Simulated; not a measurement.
## Phonon-limited resistivity of ZnSiW in the AlB2 type

How good a conductor is ZnSiW in the AlB2 type when only phonons scatter, and how much computing does the answer need?

Method: DFT PBE, scalar-relativistic, plane waves, PAW; PAW set soft_1.

Report form: the programs' logs are mostly left out.

The structure was built from a prototype and need not be the compound's stable phase.

## (1) The structure

The structure is hexagonal, space group P-6m2 (No. 187). The conventional cell has a = 3.825 Å, b = 3.825 Å, c = 4.017 Å, α = 90.00°, β = 90.00°, γ = 120.00°. Nearest to W lie 6 Zn at 2.99 Å and 6 Si at 2.99 Å. Si has 3 Zn at 2.21 Å and 6 W at 2.99 Å nearest. Nearest to Zn lie 3 Si at 2.21 Å and 6 W at 2.99 Å. Farther neighbours are not listed.

## (2) Rough relaxation

Large forces or a large pressure at the start call for a first relaxation with loose thresholds.

Input file input.yaml:

```yaml
crystal:
  lattice:
    - [3.82538, 0.0, 0.0]
    - [-1.91269, 3.31288, 0.0]
    - [0.0, 0.0, 4.01665]
  atoms:
    - { symbol: W, position: [0.0, 0.0, 0.0] }
    - { symbol: Si, position: [0.33333333, 0.66666667, 0.5] }
    - { symbol: Zn, position: [0.66666667, 0.33333333, 0.5] }
kpoints:
  mp_grid: { grid: [6, 6, 6] }
hamiltonian:
  xc: pbe
  pseudopotentials: { kind: paw, paw: { folder: soft_1 } }
scf:
  occupations: { method: gaussian, width: 0.1 }
output:
  forces: true
  stress: true
  eigenvalues: true
relax:
  adjacent_minimum: "off"
  f_tol: 0.05
  max_steps: 80
  cell: { stress_tol: 0.5 }
```

The run is started by

```sh
$ dft run input.yaml --threads 4 --pin off --max-ram 12288MiB --backend cpu --events-out ev --progress --plain --runs-dir out
```

Wall time 15 s (4 threads of Arm Neoverse V1, shared host); peak memory 0.38 GiB.

Relaxation path:

```tsv
step	energy less that of the first step (eV)	largest force component (eV/Å)	pressure (GPa)	volume (Å³)
1	0.0000	0.0000	-11.51	50.90
2	-0.4546	0.0000	-8.03	48.31
3	-0.8489	0.0000	-4.54	46.22
4	-1.2083	0.0000	-2.29	44.69
5	-1.5197	0.0000	-0.32	43.39
6	-1.8038	0.0000	1.47	42.32
7	-2.1312	0.0000	2.71	41.62
8	-2.3768	0.0000	7.44	40.76
9	-2.4334	0.0000	-4.86	43.79
10	-2.4518	0.0000	0.48	42.51
11	-2.4524	0.0000	-0.01	42.57
12	-2.4526	0.0000	-0.04	42.60
13*	-2.4580	0.0000	0.24	42.60
```

Relaxation steps marked * repeat the geometry before them on a plane-wave basis chosen anew for their cell, so energy and pressure can jump there.

The run keeps the 12 symmetry operations that it works with, so distortions that break them were not tested.

```tsv
cell as run	before	after	change
a (Å)	3.825	4.354	+13.8 %
b (Å)	3.825	4.354	+13.8 %
c (Å)	4.017	2.595	-35.4 %
volume (Å³/atom)	16.97	14.20	-16.3 %
```

The relaxed structure:

```
W Si Zn
1.0
     4.35361    0.00000    0.00000
    -2.17681    3.77034    0.00000
     0.00000    0.00000    2.59529
W Si Zn
1 1 1
Direct
  0.00000 0.00000 0.00000
  0.33333 0.66667 0.50000
  0.66667 0.33333 0.50000
```

Numbers from this step:

```
pressure          : 0.2443 GPa
volume per atom   : 14.20 Å³/atom
metallic on mesh  : yes
gap on the k-mesh : 0 eV
```

The largest force is now zero by symmetry and the largest stress component 0.33 GPa.

## (3) Relaxation

Lattice constant and positions set the bands and the force constants, so the cell is relaxed first.

input.yaml, the sections that differ from step 2:

```yaml
crystal:
  lattice:
    - [4.3536112491, 0.0, 0.0]
    - [-2.1768056246, 3.7703379399, 0.0]
    - [0.0, 0.0, 2.5952900374]
  atoms:
    - { symbol: W, position: [0.0, 0.0, 0.0] }
    - { symbol: Si, position: [0.3333333333, 0.6666666667, 0.5] }
    - { symbol: Zn, position: [0.6666666667, 0.3333333333, 0.5] }
kpoints:
  mp_grid: { grid: [9, 9, 12] }
relax:
  adjacent_minimum: "off"
  f_tol: 0.005
  max_steps: 80
  cell: { stress_tol: 0.05 }
# hamiltonian, scf, output: as in step 2
```

Wall time 13 s (4 threads); peak memory 0.44 GiB; 47 s of CPU time.

Relaxation path:

```tsv
step	energy less that of the first step (eV)	largest force component (eV/Å)	pressure (GPa)	volume (Å³)
1	0.0000	0.0000	0.33	42.60
2	-0.0075	0.0000	-0.55	42.69
3	-0.0078	0.0000	0.38	42.45
4	-0.0079	0.0000	0.00	42.55
5	-0.0079	0.0000	0.00	42.55
```

The log counts 1 steps on a newly chosen plane-wave basis, not all of them marked here; energy and pressure can jump at such steps.

```tsv
conventional cell, symmetrised	before	after	change
a (Å)	4.354	4.326	-0.6 %
b (Å)	4.354	4.326	-0.6 %
c (Å)	2.595	2.625	+1.1 %
volume (Å³/atom)	14.20	14.18	-0.1 %
```

Final coordinates:

```xyz
3
Lattice="4.3262 0.0000 0.0000 -2.1631 3.7466 0.0000 0.0000 0.0000 2.6249" Properties=species:S:1:pos:R:3 pbc="T T T"
W     0.0000    0.0000    0.0000
Si    0.0000    2.4977    1.3124
Zn    2.1631    1.2489    1.3124
```

This step gave:

```
pressure        : -0.003872 GPa
volume per atom : 14.18 Å³/atom
```

The largest force is now zero by symmetry and the largest stress component 0.0040 GPa.

## (4) Relaxing tightly for phonons

No force is left; the cell is relaxed once more with another smearing and tight thresholds.

input.yaml, the sections that differ from step 3:

```yaml
crystal:
  lattice:
    - [4.3262182497, 0.0, 0.0]
    - [-2.1631091249, 3.7466149065, 0.0]
    - [0.0, 0.0, 2.6248919388]
  atoms:
    - { symbol: W, position: [0.0, 0.0, 0.0] }
    - { symbol: Si, position: [0.3333333333, 0.6666666667, 0.5] }
    - { symbol: Zn, position: [0.6666666667, 0.3333333333, 0.5] }
scf:
  occupations: { method: methfessel_paxton, width: 0.2 }
relax:
  adjacent_minimum: "off"
  f_tol: 0.001
  max_steps: 60
  cell: { stress_tol: 0.01 }
# kpoints, hamiltonian, output: as in step 3
```

It took 9.7 s on 4 threads; peak memory 0.43 GiB.

Little changed from the start: no atom moved by 0.005 Å and no cell edge by 0.1 %.

This step gave:

```yaml
pressure: -0.006228 GPa
```

The largest force is now zero by symmetry and the largest stress component 0.0071 GPa, small enough for phonons.

## (5) Lattice stability: q 2×2×2, k 4×4×6

Couplings are defined for a stable lattice alone, so phonons come first.

Input file input.yaml:

```yaml
crystal:
  lattice:
    - [4.3266587281, 0.0, 0.0]
    - [-2.1633293641, 3.746996372, 0.0]
    - [0.0, 0.0, 2.6244460883]
  atoms:
    - { symbol: W, position: [0.0, 0.0, 0.0] }
    - { symbol: Si, position: [0.3333333333, 0.6666666667, 0.5] }
    - { symbol: Zn, position: [0.6666666667, 0.3333333333, 0.5] }
kpoints:
  mp_grid: { grid: [4, 4, 6] }
hamiltonian:
  xc: pbe
  pseudopotentials: { kind: paw, paw: { folder: soft_1 } }
scf:
  occupations: { method: methfessel_paxton, width: 0.2 }
output:
  eigenvalues: true
phonons:
  method: dfpt
  qmesh: [2, 2, 2]
  temperatures: { t_max: 1000, t_step: 50 }
  qpath:
    path:
      - [[0.0, 0.0, 0.0], [0.5, 0.0, 0.0], [0.33333333, 0.33333333, 0.0], [0.0, 0.0, 0.0], [0.0, 0.0, 0.5], [0.5, 0.0, 0.5], [0.33333333, 0.33333333, 0.5], [0.0, 0.0, 0.5]]
      - [[0.5, 0.0, 0.5], [0.5, 0.0, 0.0]]
      - [[0.33333333, 0.33333333, 0.5], [0.33333333, 0.33333333, 0.0]]
    npoints: 10
```

It took 24 s on 4 threads; peak memory 0.48 GiB; 89 s of CPU time.

Numbers from this step:

```yaml
share_of_imaginary_modes_in_the_plain_interpolation_between_solved_wavevectors: 0.0414
highest_frequency_solved_or_plainly_interpolated: 337.2 cm⁻¹
```

Solved on the 2×2×2 mesh alone; all other wavevectors are interpolated. The phonon branches at the labelled points (cm⁻¹):

```tsv
point	branch 1	branch 2	branch 3	branch 4	branch 5	branch 6	branch 7	branch 8	branch 9
Γ	-53	0	0	0	109	152	152	307	307
halfway	-21	40	44	100	106	155	174	312	314
M	39	56	67	104	134	155	190	320	323
halfway	42	59	81	103	128	146	203	310	333
K	45	62	98	102	121	139	213	305	337
halfway	7	46	54	105	106	154	182	309	320
Γ	-53	0	0	0	109	152	152	307	307
halfway	-61	-61	135	142	142	161	195	294	294
A	-98	-98	139	139	175	216	279	279	280
halfway	-68	70	132	155	184	217	254	282	283
L	16	125	126	169	199	217	226	286	287
halfway	64	121	125	178	199	214	223	272	298
H	104	104	124	189	200	208	218	266	303
halfway	-48	85	130	161	186	217	247	277	289
A	-98	-98	139	139	175	216	279	279	280
jump to L	16	125	126	169	199	217	226	286	287
halfway	49	113	140	143	155	178	192	304	305
M	39	56	67	104	134	155	190	320	323
jump to H	104	104	124	189	200	208	218	266	303
halfway	90	105	124	159	164	164	204	286	320
K	45	62	98	102	121	139	213	305	337
```

Lowest modes at the softest wavevector of the mesh. Modes at q = (0.000, 0.000, 0.500), with each element's share of the kinetic energy (negative means imaginary):

```tsv
mode	frequency (cm⁻¹)	W %	Si %	Zn %
1	-97.8	100	0	0
2	-97.8	100	0	0
3	139.1	0	30	70
4	139.1	0	30	70
5	175.4	0	18	82
6	216.0	100	0	0
```

Displacements in mode 1 (-97.8 cm⁻¹), the largest set to 1, in the home cell:
```
W1  0.59 1.00 0.00
Si2 0.00 0.00 0.00
Zn3 0.00 0.00 0.00
```

Displacements in mode 6 (216.0 cm⁻¹), the largest set to 1, in the home cell:
```
W1  0.00 0.00 1.00
Si2 0.00 0.00 0.00
Zn3 0.00 0.00 0.00
```

Among the solved wavevectors the lowest mode, translations apart, is -97.8 cm⁻¹, imaginary.

## (6) Phonons: q 3×3×3, k 6×6×9

An imaginary mode on so few k-points may come from the sampling, so the phonons are repeated with another q and k mesh.

input.yaml: that of step 5 with these lines changed.

```diff
@@ -10,3 +10,3 @@
 kpoints:
-  mp_grid: { grid: [4, 4, 6] }
+  mp_grid: { grid: [6, 6, 9] }
 hamiltonian:
@@ -20,3 +20,3 @@
   method: dfpt
-  qmesh: [2, 2, 2]
+  qmesh: [3, 3, 3]
   temperatures: { t_max: 1000, t_step: 50 }
```

Wall time 2 min (4 threads); peak memory 0.75 GiB; 7.7 min of CPU time.

Numbers from this step:

| Quantity | Value |
| --- | --- |
| zero point energy | 0.09784 eV/cell |
| share of imaginary modes in the plain interpolation between solved wavevectors | 0 |
| Debye temperature (second moment) | 359 K |

Solved on the 3×3×3 mesh alone; all other wavevectors are interpolated. Phonon branches along the path, in cm⁻¹:

```tsv
point	branch 1	branch 2	branch 3	branch 4	branch 5	branch 6	branch 7	branch 8	branch 9
Γ	0	0	0	51	111	149	149	294	294
halfway	28	50	61	94	105	155	180	304	306
M	53	68	75	103	130	154	188	315	322
halfway	61	72	84	102	126	135	204	306	332
K	71	73	94	100	120	122	213	301	337
halfway	34	60	66	101	104	150	189	300	315
Γ	0	0	0	51	111	149	149	294	294
halfway	73	73	140	140	141	166	188	292	292
A	84	84	143	143	187	219	261	289	289
halfway	84	102	136	156	194	225	259	289	289
L	83	114	130	170	203	224	254	291	294
halfway	89	110	128	177	202	220	251	287	299
H	100	102	126	184	202	215	249	286	302
halfway	86	104	134	161	196	225	258	287	292
A	84	84	143	143	187	219	261	289	289
jump to L	83	114	130	170	203	224	254	291	294
halfway	78	114	143	152	161	178	201	303	308
M	53	68	75	103	130	154	188	315	322
jump to H	100	102	126	184	202	215	249	286	302
halfway	95	103	120	163	164	184	200	295	319
K	71	73	94	100	120	122	213	301	337
```

Lowest modes at the softest wavevector of the mesh. The modes at q = (0.333, -0.333, 0.000) (shares of kinetic energy by element, %):

```tsv
mode	frequency (cm⁻¹)	W %	Si %	Zn %
1	36.7	82	13	5
2	62.7	75	4	21
3	67.8	9	82	8
4	103.6	9	5	86
5	114.1	93	1	7
6	155.2	23	24	53
```

Displacements in mode 1 (36.7 cm⁻¹), the largest set to 1, in the home cell (x, y, z of the real part, then of the imaginary part):
```
W1   0.00  0.00  0.92  0.00  0.00  0.35
Si2  0.00  0.00 -0.89  0.00  0.00  0.46
Zn3  0.00  0.00  0.25  0.00  0.00  0.34
```

Displacements in mode 6 (155.2 cm⁻¹), the largest set to 1, in the home cell (x, y, z of the real part, then of the imaginary part):
```
W1  -0.17 -0.29  0.00  0.15  0.26  0.00
Si2 -0.51 -0.87  0.00 -0.28 -0.48  0.00
Zn3  0.52  0.90  0.00 -0.23 -0.39  0.00
```

Among the solved wavevectors the lowest mode, translations apart, is 36.7 cm⁻¹, so these are real on this k mesh. This mesh lacks the wavevector at which the coarser one was unstable.

## (7) Coupling and resistivity: q 3×3×3, k 6×6×9, scattering 8×8×12

Phonons, couplings and the Boltzmann equation in one run.

input.yaml: that of step 6 with these lines changed.

```diff
@@ -28 +28,5 @@
     npoints: 10
+  electrical_resistivity:
+    mesh: [8, 8, 12]
+    temperatures: [20.0, 50.0, 77.0, 100.0, 150.0, 200.0, 300.0, 400.0, 600.0, 800.0]
+  superconductivity: { mesh: [8, 8, 12] }
```

The job ended after 17 min (4 threads; peak memory 6.8 GiB).

Numbers from this step:

| Property | Result |
| --- | --- |
| resistivity at 300 K | 36.87 μΩ cm, mean of the axes |
| coupling constant λ | 0.855 |
| density of states at the Fermi level | 0.7451 states/eV a spin and cell |
| log mean phonon energy ħω_log | 10.99 meV |
| transport coupling constant λ_tr | 1.001, 1.001, 1.012 (xx, yy, zz) |
| Drude plasma energy | 5.629, 5.629, 5.085 eV (xx, yy, zz) |
| resistivity times mean free path | 9.954, 9.954, 11.71 × 10⁻¹⁶ Ω m² (xx, yy, zz) |
| second-moment phonon energy ħω₂ | 16.17 meV |

Solved on the 3×3×3 mesh alone; all other wavevectors are interpolated. Phonon branches along the path, in cm⁻¹:

(Unchanged from step 6.)

The Eliashberg function α²F has structure finer than the step of the table below, so its rows give means over 2 meV, whole bins alone (the curve runs from 0.161 to 41.1 meV). Peaks (meV: height): α²F 10.1: 0.565, 12.7: 0.571, 18.2: 0.312, 30.4: 0.122, 36.6: 0.553; α²F tr 10.1: 0.743, 12.7: 0.751, 18.2: 0.260, 36.6: 0.500.

Eliashberg function α²F against phonon energy; means over each step:

```tsv
phonon energy (meV)	α²F	α²F tr
2	0.0135	0.0129
4	0.0292	0.0287
6	0.0531	0.0537
8	0.345	0.437
10	0.503	0.663
12	0.381	0.481
14	0.142	0.167
16	0.139	0.152
18	0.193	0.180
20	0.0885	0.0931
22	0.0815	0.0868
24	0.108	0.117
26	0.106	0.119
28	0.0572	0.0686
30	0.0958	0.113
32	0.0243	0.0300
34	5.1e-5	4.7e-5
36	0.270	0.255
38	0.236	0.186
40	0.0682	0.0452
```

Resistivity, by row:

```tsv
T (K)	ρ_xx (μΩ cm)	ρ_yy	ρ_zz	ρ by Ziman's lowest order, mean	ρ by relaxation times, mean	within 2 % of the coarser mesh
20	0.2109	0.2109	0.2273	0.397	0.2241	no
50	2.818	2.818	3.485	3.799	3.181	no
77	6.111	6.111	7.642	7.73	6.897	no
100	9.029	9.029	11.37	11.18	10.19	no
150	15.38	15.38	19.5	18.65	17.37	no
200	21.64	21.64	27.42	26.01	24.42	no
300	33.99	33.99	42.65	40.44	38.2	no
400	46.24	46.24	57.12	54.59	51.71	no
600	70.71	70.71	83.91	82.2	78.07	no
800	95.14	95.14	108.1	109	103.6	no
```

Some points of the scattering mesh along the symmetry lines, up to three branches each (those of largest λ), at most 39 rows; the frequencies are those of the scattering step, which can differ from the solved and plainly interpolated ones; single rows converge slowly. Mode couplings:

```tsv
q1	q2	q3	branch	ħω (meV)	λ_q	half width (meV)
0.25	0.25	0	1	6.6	0.147	0.015
0.25	0.25	0	3	10.2	0.0942	0.0229
0.25	0.25	0	5	14.21	0.0842	0.0398
0	0	0.3333	1	9.53	0.263	0.056
0	0	0.3333	2	9.53	0.263	0.056
0	0	0.3333	3	17.44	0.0848	0.0603
0.375	0	0.5	1	8.11	0.813	0.125
0.375	0	0.5	2	13.07	0.367	0.147
0.375	0	0.5	7	31.07	0.08	0.181
0.5	0	0.5	1	6.99	1.25	0.143
0.5	0	0.5	2	12	0.677	0.228
0.5	0	0.5	7	30.96	0.104	0.233
0.5	0	0	1	6.1	0.259	0.0226
0.5	0	0	3	8.82	0.132	0.024
0.5	0	0	9	39.21	0.097	0.349
```

The Eliashberg function α²F has structure finer than the step of the table below, so its rows give means over 2 meV, whole bins alone (the curve runs from 0.161 to 41.1 meV). Peaks (meV: height): α²F 10.1: 0.565, 12.7: 0.571, 18.2: 0.312, 36.6: 0.553; W 10.1: 0.505, 12.7: 0.468; Si 18.2: 0.08, 30.4: 0.112, 36.6: 0.430; Zn 12.7: 0.0727, 18.2: 0.153, 24.6: 0.0689, 36.6: 0.119.

The Eliashberg function α²F by phonon energy; means over each step:

```tsv
phonon energy (meV)	α²F	W	Si	Zn
2	0.0135	0.00899	0.00362	8.4e-4
4	0.0292	0.0193	0.00735	0.00246
6	0.0531	0.0371	0.00942	0.00661
8	0.345	0.296	0.0217	0.0273
10	0.503	0.444	0.0275	0.0313
12	0.381	0.311	0.0280	0.0417
14	0.142	0.0927	0.0173	0.0318
16	0.139	0.0436	0.0334	0.0617
18	0.193	0.0438	0.0516	0.0979
20	0.0885	0.0228	0.0203	0.0455
22	0.0815	0.0178	0.0208	0.0429
24	0.108	0.0260	0.0246	0.0569
26	0.106	0.0574	0.0300	0.0189
28	0.0572	0.00235	0.0508	0.00402
30	0.0958	0.00429	0.0881	0.00338
32	0.0243	3.9e-4	0.0220	0.00187
34	5.1e-5	0	4.2e-5	9.0e-6
36	0.270	0.00161	0.216	0.0521
38	0.236	0.00254	0.188	0.0455
40	0.0682	4.7e-4	0.0535	0.0143
```

λ by element:

```tsv
share in the modes' patterns	λ
W	0.5549
Si	0.1634
Zn	0.1367
```

(Continued in part 2 of 2.)

[Logs are printed without paths, hosts, clocks, repeated set-up lines and the standing remarks that a program may print on its own settings, such as how far it seeks lower states.]

[Hosts, paths, dates, database ids (printed as entryN), source tags and the programs' standing remarks are cut or masked in the printed files.]
